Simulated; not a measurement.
## PbO2 monolayer (2H): a soft mode frozen in

Wanted: the energy along a soft mode of PbO2 monolayer (2H) and the structure at the end.

Method: DFT PBE, scalar-relativistic, plane waves, PAW.

Most raw output is cut from this account.

### 1. Starting point

The cell holds 3 atoms: 1 Pb and 2 O. Its edges and angles: a = 3.273 Å, b = 3.273 Å, c = 28.700 Å, α = 90.0°, β = 90.0°, γ = 120.0°. Vacuum lies along c.

### 2. Phonons on a q mesh

The cell comes from relaxations at this level that are not shown. Stability and thermal properties need the whole zone. Linear response on a 6×6×1 q mesh gives force constants as far as a supercell of that size would.

Contents of input.yaml:

```yaml
crystal:
  lattice:
    - [3.2725003306, 0.0, 0.0]
    - [-1.6362501653, 2.8340684201, 0.0]
    - [0.0, 0.0, 28.7]
  atoms:
    - { symbol: Pb, position: [0.3333333333, 0.6666666667, 0.3484320557] }
    - { symbol: O, position: [0.6666666667, 0.3333333333, 0.3933859536] }
    - { symbol: O, position: [0.6666666667, 0.3333333333, 0.3034781579] }
  periodic: [true, true, false]
kpoints:
  mp_grid: { grid: [18, 18, 1] }
hamiltonian:
  xc: pbe
scf:
  occupations: { method: methfessel_paxton, width: 0.15 }
output:
  eigenvalues: true
phonons:
  method: dfpt
  qmesh: [6, 6, 1]
  temperatures: { t_max: 1000, t_step: 50 }
  qpath:
    path:
      - [0.0, 0.0, 0.0]
      - [0.5, 0.0, 0.0]
      - [0.33333333, 0.33333333, 0.0]
      - [0.0, 0.0, 0.0]
    npoints: 10
```

On the command line:

```bash
$ dft run input.yaml --threads 8 --pin off --max-ram 14336MiB --backend cpu --events-out ev --progress --plain --runs-dir out
```

It took 9.2 min on 8 threads of Arm Neoverse V2, shared host; peak memory 3.2 GiB; 71 min of CPU time.

Numbers from this step:

```
gap on the k-mesh                                       : 0 eV
sum-rule residual before enforcement                    : 8.46e-5 eV/Å²
lowest frequency on the path                            : -102.2 cm⁻¹
point group                                             : -6m2
highest frequency on the path or at a solved wavevector : 528.6 cm⁻¹
area per atom                                           : 3.091 Å²
highest optical mode at the zone centre (no LO-TO term) : 528.6 cm⁻¹
lowest optical zone-centre mode                         : -102.2 cm⁻¹
lowest mode on the q mesh (acoustic modes at Γ apart)   : -102.2 cm⁻¹
```

Frequencies (cm⁻¹) solved at each irreducible wavevector; negative means imaginary. Frequencies by wavevector, by row:

| q in reciprocal lattice units | star | mode 1 | mode 2 | mode 3 | mode 4 | mode 5 | mode 6 | mode 7 | mode 8 | mode 9 |
| --- | --- | --- | --- | --- | --- | --- | --- | --- | --- | --- |
| 0 0 0 | 1 | -102.2 | -102.2 | 0 | 0 | 0 | 268.3 | 268.3 | 411.7 | 528.6 |
| 0 0.1667 0 | 6 | -60 | -9.4 | 52.9 | 89.4 | 157.5 | 277.8 | 317.2 | 391.9 | 525.5 |
| 0 0.3333 0 | 6 | 14.5 | 86.3 | 94.8 | 152.1 | 267.4 | 292.2 | 364.1 | 372.5 | 514.6 |
| 0 -0.5 0 | 3 | 24.2 | 97.4 | 121.7 | 177.8 | 297.9 | 301.5 | 346.5 | 386.8 | 511.5 |
| 0.1667 0.1667 0 | 6 | -8.5 | 90.8 | 116.3 | 132.6 | 239.4 | 299.3 | 358.1 | 371.3 | 516.3 |
| 0.1667 0.3333 0 | 12 | 20.5 | 117.1 | 166.4 | 181.8 | 285.9 | 320.7 | 348.3 | 378.1 | 510.8 |
| 0.3333 0.3333 0 | 2 | 24.9 | 150.9 | 155.3 | 252.5 | 269 | 340.1 | 355.1 | 362 | 508.9 |

Interpolated from a 6×6×1 q mesh. Phonon branches along the path, in cm⁻¹:

| point | branch 1 | branch 2 | branch 3 | branch 4 | branch 5 | branch 6 | branch 7 | branch 8 | branch 9 |
| --- | --- | --- | --- | --- | --- | --- | --- | --- | --- |
| Γ | -102 | -102 | 0 | 0 | 0 | 268 | 268 | 412 | 529 |
| halfway | -4 | 53 | 72 | 124 | 225 | 286 | 350 | 378 | 520 |
| M | 24 | 97 | 122 | 178 | 298 | 302 | 346 | 387 | 512 |
| halfway | 22 | 120 | 171 | 190 | 293 | 324 | 343 | 380 | 510 |
| K | 25 | 151 | 155 | 252 | 269 | 340 | 355 | 362 | 509 |
| halfway | -8 | 91 | 116 | 133 | 239 | 299 | 358 | 371 | 516 |
| Γ | -102 | -102 | 0 | 0 | 0 | 268 | 268 | 412 | 529 |

Symmetry leaves 7 wavevectors to solve. The lowest mode among them, the acoustic zeros apart, lies at Γ and is imaginary, 102.2i cm⁻¹, so the energy falls along it.

### 3. The mode frozen in, largest atomic shift 0 Å

The mode followed lies at Γ with frequency 102.2i cm⁻¹ and is 2-fold degenerate, the softest among the wavevectors solved. At small amplitude the distorted cell has space group no. 5 by a symmetry search on the positions. The undistorted cell that holds it gives the zero of energy on the same k mesh.

input.yaml, the sections that differ from step 2:

```yaml
output:
  forces: true
  stress: true
  eigenvalues: true
# crystal, kpoints, hamiltonian, scf: as in step 2
# phonons: removed
```

It took 2.3 s on 8 threads; peak memory 0.64 GiB; 16 s of CPU time.

This step gave:

```yaml
energy_from_the_undistorted_cell: 0 meV/atom
```

### 4. The mode frozen in, largest atomic shift 0.14 Å

The atoms are moved along the unstable eigenvector, the largest shift by 0.14 Å, with the cell fixed.

Contents of input.yaml:

```yaml
crystal:
  lattice:
    - [3.2725003306, 0.0, 0.0]
    - [-1.6362501653, 2.8340684201, 0.0]
    - [0.0, 0.0, 28.7]
  atoms:
    - { symbol: Pb, position: [0.3333333333, 0.6666666667, 0.3484320557] }
    - { symbol: O, position: [0.709447411, 0.3761140777, 0.3933859536] }
    - { symbol: O, position: [0.6238859223, 0.290552589, 0.3034781579] }
  periodic: [true, true, false]
kpoints:
  mp_grid: { grid: [18, 18, 1] }
hamiltonian:
  xc: pbe
scf:
  occupations: { method: methfessel_paxton, width: 0.15 }
output:
  forces: true
  stress: true
  eigenvalues: true
  write_density: true
  write_potential: true
  elf: true
  volumetric_format: npy
```

Run time: 6.9 s. Hardware: 8 threads; peak memory 0.86 GiB.

Numbers from this step:

| Quantity | Value |
| --- | --- |
| gap on the k-mesh | 0.1685 eV |
| energy from the undistorted cell | -2.466 meV/atom |

The energy, extrapolated to zero smearing, is -2.47 meV/atom against the undistorted cell.

### 5. Energy along the mode, all amplitudes (two of the runs are shown above)

An imaginary frequency means negative curvature, so the energy should fall and then rise again as anharmonic terms take over.

Numbers from this step:

| Item | Value |
| --- | --- |
| depth at the lowest point sampled | 2.466 meV/atom |
| largest atomic shift at that point | 0.14 Å |

Table of energy from the parent by largest atomic shift:

```csv
largest atomic shift (Å),energy from the parent (meV/atom)
0.000,0
0.040,-0.326
0.080,-1.17
0.140,-2.47
0.220,-0.607
0.320,16.3
```

Displacement at unit largest shift by atom:

| atom | x (Å) | y (Å) | z (Å) | size |
| --- | --- | --- | --- | --- |
| Pb1 | 0.000 | 0.000 | 0.000 | 0.000 |
| O2 | 0.500 | 0.866 | 0.000 | 1.000 |
| O3 | -0.500 | -0.866 | 0.000 | 1.000 |

The lowest of the steps tried is at 0.14 Å, 2.47 meV/atom below the parent; the bottom of the well need not coincide with a step.

### 6. Relaxation from the frozen mode

Starting from the lowest point found, all atoms and the cell are let go, so that strain and other modes of the same symmetry can join in.

input.yaml, as its differences from that of step 4:

```diff
@@ -24 +24,6 @@
   volumetric_format: npy
+relax:
+  adjacent_minimum: "off"
+  f_tol: 0.002
+  max_steps: 120
+  cell: { stress_2d_tol: 0.005 }
```

The job ended after 5 min (8 threads; peak memory 1.1 GiB).

Relaxation path (22 of 43):

```
step  energy less that of the first step (eV)  largest force component (eV/Å)  volume (Å³)
   1                                   0.0000                          0.1629       266.18
   3                                  -0.0046                          0.0867       269.83
   5                                  -0.0589                          0.2048       274.61
   7                                  -0.1919                          0.1151       302.75
   9                                  -0.2210                          0.0197       307.22
  11                                  -0.2211                          0.0000       307.01
  13                                  -0.3216                          0.0070       317.51
  15                                  -0.3245                          0.0011       324.99
 17*                                  -0.3462                          0.0033       324.94
  19                                  -0.3488                          0.0010       335.16
  21                                  -0.3488                          0.0002       335.09
 23*                                  -0.3579                          0.0012       335.26
  25                                  -0.3568                          0.0159       340.33
  27                                  -0.3570                          0.0002       340.15
  29                                  -0.3599                          0.0050       342.12
  31                                  -0.3596                          0.0025       342.73
 33*                                  -0.3612                          0.0005       342.75
  35                                  -0.3606                          0.0005       344.19
  37                                  -0.3611                          0.0009       344.90
  39                                  -0.3613                          0.0012       345.40
  41                                  -0.3614                          0.0025       345.67
 43*                                  -0.3615                          0.0007       345.68
```

Relaxation steps marked * repeat the geometry before them on a plane-wave basis chosen anew for their cell, so energy and pressure can jump there. Other such steps can lie between the rows shown. Relaxation step 20 was tried and not accepted.

The run keeps the 2 symmetry operations that it works with, so distortions that break them were not tested.

```csv
cell as run,before,after,change
a (Å),3.273,3.523,+7.6 %
b (Å),3.273,3.523,+7.6 %
γ (°),120.00,103.94,-13.4 %
```

The atoms that moved most (Å, along periodic axes as changes of fractional coordinates times the final cell, across vacuum about the mean position):

```
atom      dx      dy      dz  length
  O2   0.316   0.856  -0.134   0.923
  O3  -0.584  -0.702   0.134   0.923
 Pb1   0.267  -0.154   0.000   0.309
```

Final coordinates:

```xyz
3
Lattice="3.4883 0.4922 0.0000 -1.3179 3.2670 0.0000 0.0000 0.0000 28.7000" Properties=species:S:1:pos:R:3
Pb    0.5513    2.1878   10.0000
O     2.2954    2.4343   11.1565
O     1.2098    0.5541    8.8435
```

This step gave:

```yaml
gap_on_the_k_mesh: 1.059 eV
area_per_atom: 4.015 Å²
```

ELF in the ac plane at fractional y = 0.611, with atoms of Pb and O within 0.2 Å of it. It is the smooth field of the valence electrons, not physical close to the nuclei.

Ten even steps from '_' (0.00) to '@' (0.75), each cell a mean:
```
____________________________
____________________________
____________________________
____________________________
____________________________
____________________________
____________________________
____________________________
____________________________
____________________________
____________________________
____________________________
____________________________
==--::__________..::==++++++
@@@@++::::::::::--**@@@@%%%%
======--..____..--====++++++
....::----::::--::::..______
____________________________
____________________________
____________________________
____________________________
____________________________
____________________________
____________________________
```
Columns run along a (3.5 Å), rows up along c (28.7 Å). Atoms in or near the plane, at fractional coordinates: Pb at (0.39, 0.35), O at (0.89, 0.39).

Valence density in the ac plane at fractional y = 0.611, with atoms of Pb and O within 0.2 Å of it. It is the smooth field of the valence electrons, not physical close to the nuclei.

Ten steps, logarithmic in the rise over the least value, from '_' (0.00 × 1e0 e/Å³) to '@' (7.07 × 1e0 e/Å³), each cell a mean:
```
____________________________
____________________________
____________________________
____________________________
____________________________
____________________________
____________________________
____________________________
____________________________
____________________________
____________________________
____________________________
____________________________
....________________..::::::
##++==--======----==**%%@@@@
====++##@@@@@@%%##++========
....::--==++++==--::..______
____________________________
____________________________
____________________________
____________________________
____________________________
____________________________
____________________________
```
Columns run along a (3.5 Å), rows up along c (28.7 Å). Atoms in or near the plane, at fractional coordinates: Pb at (0.39, 0.35), O at (0.89, 0.39).

Electrostatic potential energy in the ac plane at fractional y = 0.611, with atoms of Pb and O within 0.2 Å of it. With pseudopotentials it is smooth inside the atoms' cores, unlike the true potential.

Ten even steps from '_' (-37 eV) to '@' (0 eV), each cell a mean:
```
@@@@@@@@@@@@@@@@@@@@@@@@@@@@
@@@@@@@@@@@@@@@@@@@@@@@@@@@@
@@@@@@@@@@@@@@@@@@@@@@@@@@@@
@@@@@@@@@@@@@@@@@@@@@@@@@@@@
@@@@@@@@@@@@@@@@@@@@@@@@@@@@
@@@@@@@@@@@@@@@@@@@@@@@@@@@@
@@@@@@@@@@@@@@@@@@@@@@@@@@@@
@@@@@@@@@@@@@@@@@@@@@@@@@@@@
@@@@@@@@@@@@@@@@@@@@@@@@@@@@
@@@@@@@@@@@@@@@@@@@@@@@@@@@@
@@@@@@@@@@@@@@@@@@@@@@@@@@@@
@@@@@@@@@@@@@@@@@@@@@@@@@@@@
@@@@@@@@@@@@@@@@@@@@@@@@@@@@
@@@@@@@@@@@@@@@@@@@@@@@@@@@@
::++####**++++**####==..____
##++..____....____::**######
%%%%##++++====++**##%%%%@@@@
@@@@@@@@@@@@@@@@@@@@@@@@@@@@
@@@@@@@@@@@@@@@@@@@@@@@@@@@@
@@@@@@@@@@@@@@@@@@@@@@@@@@@@
@@@@@@@@@@@@@@@@@@@@@@@@@@@@
@@@@@@@@@@@@@@@@@@@@@@@@@@@@
@@@@@@@@@@@@@@@@@@@@@@@@@@@@
@@@@@@@@@@@@@@@@@@@@@@@@@@@@
```
Columns run along a (3.5 Å; values clipped at the 3rd and 97th percentile), rows up along c (28.7 Å). Atoms in or near the plane, at fractional coordinates: Pb at (0.39, 0.35), O at (0.89, 0.39).

The distorted start has space group C2; the relaxation ends in C222.

### 7. The new phase in its own primitive cell

The relaxed structure is symmetrised, reduced to its primitive cell and relaxed tightly, as its phonons need.

Contents of input.yaml:

```yaml
crystal:
  lattice:
    - [3.4882544647, 0.4921710269, 0.0]
    - [-1.31789462, 3.2670024948, 0.0]
    - [0.0, 0.0, 28.7]
  atoms:
    - { symbol: Pb, position: [0.3889226425, 0.6110773575, 0.3484320557] }
    - { symbol: O, position: [0.8889555898, 0.6112115657, 0.3887288491] }
    - { symbol: O, position: [0.3887884343, 0.1110444102, 0.3081352624] }
  periodic: [true, true, false]
kpoints:
  mp_grid: { grid: [8, 8, 1] }
hamiltonian:
  xc: pbe
scf:
  occupations: { method: fixed }
output:
  forces: true
  stress: true
  eigenvalues: true
relax:
  adjacent_minimum: "off"
  f_tol: 0.001
  max_steps: 60
  cell: { stress_2d_tol: 0.002 }
```

Run time: 19 s. Hardware: 8 threads; peak memory 0.77 GiB; 2.3 min of CPU time.

[end of part 1 of 2]

[Logs are printed without paths, hosts, clocks, repeated set-up lines and the standing remarks that a program may print on its own settings, such as how far it seeks lower states.]

[Hosts, paths, dates, database ids (printed as entryN), source tags and the programs' standing remarks are cut or masked in the printed files.]
